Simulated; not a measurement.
# Simulated STM of Au(110)-(1x3)-C, hollow site, part 4 of 4

Aim: Tersoff-Hamann images and vacuum spectra of Au(110)-(1x3)-C, hollow site.

Plane-wave DFT, PBE-D3(BJ), built-in PAW (the session's first sound run).

So far, work function, upper face (eV): step 2 (relaxation, PBE D3(BJ)) 5.15; step 3 (band densities for the images, PBE D3(BJ)) 5.17; step 4 (another functional: hamiltonian.xc = "r2scan") 5.22; step 5 (another functional: hamiltonian.xc = "rpbe") 5.00.

## (7) The same run with other settings: basis.ecutrho_ratio = 8

Level of this step: plane-wave DFT, PBE-D3(BJ), built-in PAW; Tersoff-Hamann images.

Another changed input: it repeats the earlier run that gave the images with basis.ecutrho_ratio to 8; its output block differs too.

The input, input.yaml:

```yaml
crystal:
  lattice:
    - [12.24, 0.0, 0.0]
    - [0.0, 2.8849956672, 0.0]
    - [0.0, 0.0, 23.2699913345]
  atoms:
    - { symbol: Au, position: [1.7e-09, 0.0, 0.3652773169] }
    - { symbol: Au, position: [0.3333333317, 0.0, 0.3652773169] }
    - { symbol: Au, position: [0.6666666667, 0.0, 0.3652773169] }
    - { symbol: Au, position: [0.1666666667, 0.5, 0.4272669332] }
    - { symbol: Au, position: [0.5000000017, 0.5, 0.4272669332] }
    - { symbol: Au, position: [0.8333333317, 0.5, 0.4272669332] }
    - { symbol: Au, position: [-0.0181987821, 0.0, 0.4976213294] }
    - { symbol: Au, position: [0.3515321154, 0.0, 0.4976213294] }
    - { symbol: Au, position: [0.6666666667, 0.0, 0.4911069025] }
    - { symbol: Au, position: [0.1666666667, 0.5, 0.5423199989] }
    - { symbol: Au, position: [0.4744797761, 0.5, 0.5870326723] }
    - { symbol: Au, position: [0.8588535572, 0.5, 0.5870326723] }
    - { symbol: Au, position: [0.0361014432, 0.0, 0.6387314433] }
    - { symbol: Au, position: [0.2972318901, 0.0, 0.6387314433] }
    - { symbol: Au, position: [0.6666666667, 0.0, 0.6089508321] }
    - { symbol: C, position: [0.1666666667, 0.5, 0.633432725] }
kpoints:
  mp_grid: { grid: [6, 20, 1] }
hamiltonian:
  xc: pbe
  dispersion: d3bj
scf:
  occupations: { method: fermi_dirac, width: 0.05 }
  convergence: { dr2_threshold: 1.0e-09 }
  n_extra_bands: 31
efield:
  axis: 3
  dipole_correction: true
  ramp_position: 0.97
  ramp_width: 0.06
output:
  band_densities: [{ e_range: [-0.7, 0] }, { e_range: [0, 0.7] }]
  write_potential: true
  write_density: true
  volumetric_format: npy
basis:
  ecutrho_ratio: 8
```

Command:

```console
$ dft run input.yaml --threads 4 --pin off --max-ram 12288MiB --backend cpu --events-out ev --progress --plain --runs-dir out
```

Numbers of over 12 decimals in the logs are rounded to 6 here.

Log:

```text
[...]
Crystal: 16 atoms, lattice volume = 821.718 Å³
Basis set: ecut = 420 eV, 16009 PW (Γ)
Bands: 176, of which v1, the nominal top of the filled ones, is band 145 counted from 1 (144 counted from 0)
Symmetry: 4 space group operations
[...]
k-points: 44 of 120
[...]
SCF iter   1: F=—  HF=-197489.943583 eV  |F-HF|=—  |Δ(HF+E_count)|=         —  Δρ=3.82e-3  dr2=8.88e-1  ethr=1.77e-3  p=-0.050 e·Å  D=-1.10e-2 V/Å  ΔV_dip=0.26 eV  dr2_dipole=1.84e-1  V_vac-E_F(+/−)=5.00/4.75 eV  ⟨swp⟩=7.1  Hψ=31099  notcnv=0  defer=570
[...]
SCF iter  11: F=-197489.936305 eV  HF=-197489.936305 eV  |F-HF|=9.60e-10  |Δ(HF+E_count)|=   1.05e-9  Δρ=1.51e-7  dr2=2.69e-10  ethr=1.00e-12  p=-0.012 e·Å  D=-2.59e-3 V/Å  ΔV_dip=0.06 eV  dr2_dipole=3.00e-11  V_vac-E_F(+/−)=5.17/5.11 eV  ⟨swp⟩=17.1  Hψ=34210  notcnv=0
SCF 1 converged in 11 iterations: F = -197489.936305 eV  dr2 = 2.69e-10
[...]
SCF converged after 11 iterations
Free energy (F): -197489.936305 eV
[...]
Internal energy: -197489.892086 eV  (E = F + TS)
E sigma→0 (E₀):  -197489.914195 eV
Entropy (-TS):   -0.044219 eV (-2.764 meV/atom)
Fermi energy:    2.939358 eV
Dipole field:    D = -0.002581 V/Å  (p = -0.011723 e·Å, saw-weighted, corrected)
Work function:   Φ+ = 5.1707 eV   Φ− = 5.1107 eV
[...]
--- Band table (eV; the first three rows and the last of 44) ---
  k-point 0: bands = [... 141 lower, 1.4011, 1.5014, 1.5674, 1.7585, 1.8492, 1.9824, 2.5405, 2.6406, ... 27 higher]
  k-point 1: bands = [... 141 lower, 1.3398, 1.4497, 1.6481, 1.8444, 2.0237, 2.0747, 2.6367, 2.7649, ... 27 higher]
  k-point 2: bands = [... 141 lower, 1.2801, 1.6144, 1.8577, 2.0457, 2.3103, 2.3585, 2.8803, 3.0635, ... 27 higher]
  k-point 43: bands = [... 141 lower, 3.5121, 3.5578, 3.9573, 3.9666, 4.0867, 4.4250, 4.5873, 4.9190, ... 27 higher]
--- Band densities, each state counted as filled ---
  window                                       electrons  max residual (eV)  cut levels
  e_range: [-0.7, 0]                            3.966667             2.6e-6           0
  e_range: [0, 0.7]                             3.983333             9.1e-5           0
```

The job ended after 4.6 min (4 threads of Arm Neoverse V2, shared host; peak memory 7.7 GiB).

This step gave:

| Item | Value |
| --- | --- |
| energy at zero smearing | -197489.9142 eV |
| work function, upper face | 5.171 eV |
| work function, lower face | 5.111 eV |
| dipole along the normal | -0.01172 e·Å |
| decay constant at -0.7 V | 1.274 Å⁻¹ |
| decay constant at +0.7 V | 1.242 Å⁻¹ |
| step between the vacuum levels | 0.06007 eV |

Tip height over the top atom over a1 and a2. Constant current at the density 2.096e-04 e/Å^3, sample bias -0.7 V.

Ten even steps from '_' (1.80 Å) to '@' (2.85 Å), each cell a mean:
```
@@@@@@@@%%##%%@@@@@@@@%%##++--______..::::::..______--++##%%
@@@@@@%%######%%@@@@@@%%##++--______..::::::..______--++##%%
@@@@@@%%######%%@@@@@@%%##++--______..::::::..______--++##%%
@@@@@@%%######%%@@@@@@%%##++--______..::::::..______--++##%%
@@@@@@%%######%%@@@@@@%%##++::______..::::::..______::++##%%
@@@@@@%%######%%@@@@@@%%##++::______....::....______::++##%%
%%@@@@%%######%%@@@@%%%%**++::______..........______::++**%%
%%@@%%%%######%%%%@@%%%%**==::________......________::==**%%
%%%%%%%%######%%%%%%%%##**==::________......________::==**##
%%%%%%%%######%%%%%%%%##**==::________......________::==**##
%%%%%%%%######%%%%%%%%##**==::________......________::==**##
%%%%%%%%######%%%%%%%%##**==::________......________::==**##
%%%%%%%%######%%%%%%%%##**==::________......________::==**##
%%@@%%%%######%%%%@@%%##**==::________......________::==**##
%%@@@@%%######%%@@@@%%%%**==::______..........______::==**%%
@@@@@@%%######%%@@@@@@%%**++::______....::....______::++**%%
@@@@@@%%######%%@@@@@@%%##++::______....::....______::++##%%
@@@@@@%%######%%@@@@@@%%##++--______..::::::..______--++##%%
@@@@@@%%######%%@@@@@@%%##++--______..::::::..______--++##%%
@@@@@@%%######%%@@@@@@%%##++--______..::::::..______--++##%%
@@@@@@@@%%##%%@@@@@@@@%%##++--______..::::::..______--++##%%
@@@@@@@@%%##%%@@@@@@@@%%##++--______..::::::..______--++##%%
```
Columns: a1 from 0 to 0.967; rows upwards: a2 from 0 to 0.967.

Tip height over the top atom over a1 and a2. Constant current at the density 1.395e-04 e/Å^3, sample bias +0.7 V.

Values in Å, 12 rows by 16 columns, each cell a mean:
```
2.82 2.75 2.52 2.55 2.77 2.81 2.64 2.29 2.00 2.09 2.22 2.21 2.07 2.03 2.33 2.67
2.80 2.74 2.55 2.58 2.76 2.79 2.62 2.27 1.99 2.08 2.21 2.19 2.06 2.02 2.32 2.65
2.77 2.72 2.59 2.61 2.73 2.75 2.58 2.25 1.98 2.06 2.18 2.17 2.04 2.00 2.29 2.61
2.72 2.70 2.63 2.64 2.71 2.71 2.54 2.21 1.96 2.04 2.15 2.14 2.02 1.98 2.25 2.57
2.68 2.68 2.66 2.66 2.68 2.67 2.50 2.18 1.95 2.02 2.13 2.12 2.00 1.97 2.22 2.53
2.66 2.67 2.67 2.67 2.67 2.65 2.48 2.17 1.94 2.01 2.12 2.11 1.99 1.96 2.20 2.51
2.67 2.67 2.67 2.67 2.68 2.65 2.49 2.17 1.94 2.01 2.12 2.11 1.99 1.96 2.21 2.52
2.70 2.69 2.65 2.65 2.69 2.68 2.52 2.19 1.95 2.02 2.14 2.13 2.00 1.97 2.23 2.55
2.74 2.71 2.62 2.63 2.72 2.73 2.56 2.23 1.97 2.05 2.17 2.15 2.03 1.99 2.27 2.59
2.78 2.73 2.58 2.60 2.74 2.77 2.60 2.26 1.98 2.07 2.19 2.18 2.05 2.01 2.30 2.63
2.81 2.74 2.54 2.56 2.76 2.80 2.63 2.28 2.00 2.09 2.21 2.20 2.06 2.03 2.32 2.66
2.82 2.75 2.51 2.55 2.77 2.81 2.64 2.29 2.00 2.09 2.22 2.21 2.07 2.03 2.34 2.67
```
Columns: a1 from 0 to 0.967; rows upwards: a2 from 0 to 0.967.

| quantity | this run | earlier run | difference |
| --- | --- | --- | --- |
| work function, upper face (eV) | 5.171 | 5.171 | 3.8e-6 |
| work function, lower face (eV) | 5.111 | 5.111 | -5.2e-6 |
| dipole along the normal (e·Å) | -0.01172 | -0.01172 | -2.1e-7 |
| decay constant at -0.7 V (Å⁻¹) | 1.274 | 1.275 | -4.8e-4 |
| corrugation at -0.7 V, setpoint from 2.5 Å (Å) | 1.056 | 1.056 | -5.9e-5 |
| decay constant at +0.7 V (Å⁻¹) | 1.242 | 1.243 | -4.6e-4 |
| corrugation at +0.7 V, setpoint from 2.5 Å (Å) | 0.9158 | 0.9146 | 0.0012 |

Nothing in the table moves by 0.01 in its unit (for the dipole 0.5 % and 5e-5 e·Å).

## (8) Summary of results

```
work function                                                         : 5.17 eV
filled states, sample bias -0.2 V, setpoint the mean density at 2.5 Å : corrugation 1.00 Å, highest over Au
filled states, sample bias -0.2 V, setpoint the mean density at 4 Å   : corrugation 0.84 Å, highest over Au
filled states, sample bias -0.7 V, setpoint the mean density at 2.5 Å : corrugation 1.1 Å, highest over Au
filled states, sample bias -0.7 V, setpoint the mean density at 4 Å   : corrugation 0.82 Å, highest over Au
filled states, sample bias -1.5 V, setpoint the mean density at 2.5 Å : corrugation 0.98 Å, highest over Au
filled states, sample bias -1.5 V, setpoint the mean density at 4 Å   : corrugation 0.70 Å, highest over Au
empty states, sample bias +0.2 V, setpoint the mean density at 2.5 Å  : corrugation 1.1 Å, highest over Au
empty states, sample bias +0.2 V, setpoint the mean density at 4 Å    : corrugation 0.77 Å, highest over Au
empty states, sample bias +0.7 V, setpoint the mean density at 2.5 Å  : corrugation 0.91 Å, highest over Au
empty states, sample bias +0.7 V, setpoint the mean density at 4 Å    : corrugation 0.61 Å, highest over Au
empty states, sample bias +1.5 V, setpoint the mean density at 2.5 Å  : corrugation 0.62 Å, highest over Au
empty states, sample bias +1.5 V, setpoint the mean density at 4 Å    : corrugation 0.30 Å, highest over Au
```

In words: The bright spots lie over Au in the filled states and over Au in the empty states, with corrugations from 0.30 to 1.1 Å. Between 3 and 5 Å the density falls as exp(−2κz) with κ from 1.13 to 1.30 Å⁻¹, so the current drops by a factor of 9.6 to 13 per ångström. The Tersoff-Hamann model takes an s-wave tip and leaves out forces between tip and sample. Images nearer than 3 Å are at the edge of what it can describe. The in-plane cell was held at the value typed in, not relaxed. Spin-orbit coupling is left out, which matters for the bands of elements this heavy.

[Logs are printed without paths, hosts, clocks, repeated set-up lines and the standing remarks that a program may print on its own settings, such as how far it seeks lower states.]

[Hosts, paths, dates, database ids (printed as entryN), source tags and the programs' standing remarks are cut or masked in the printed files.]
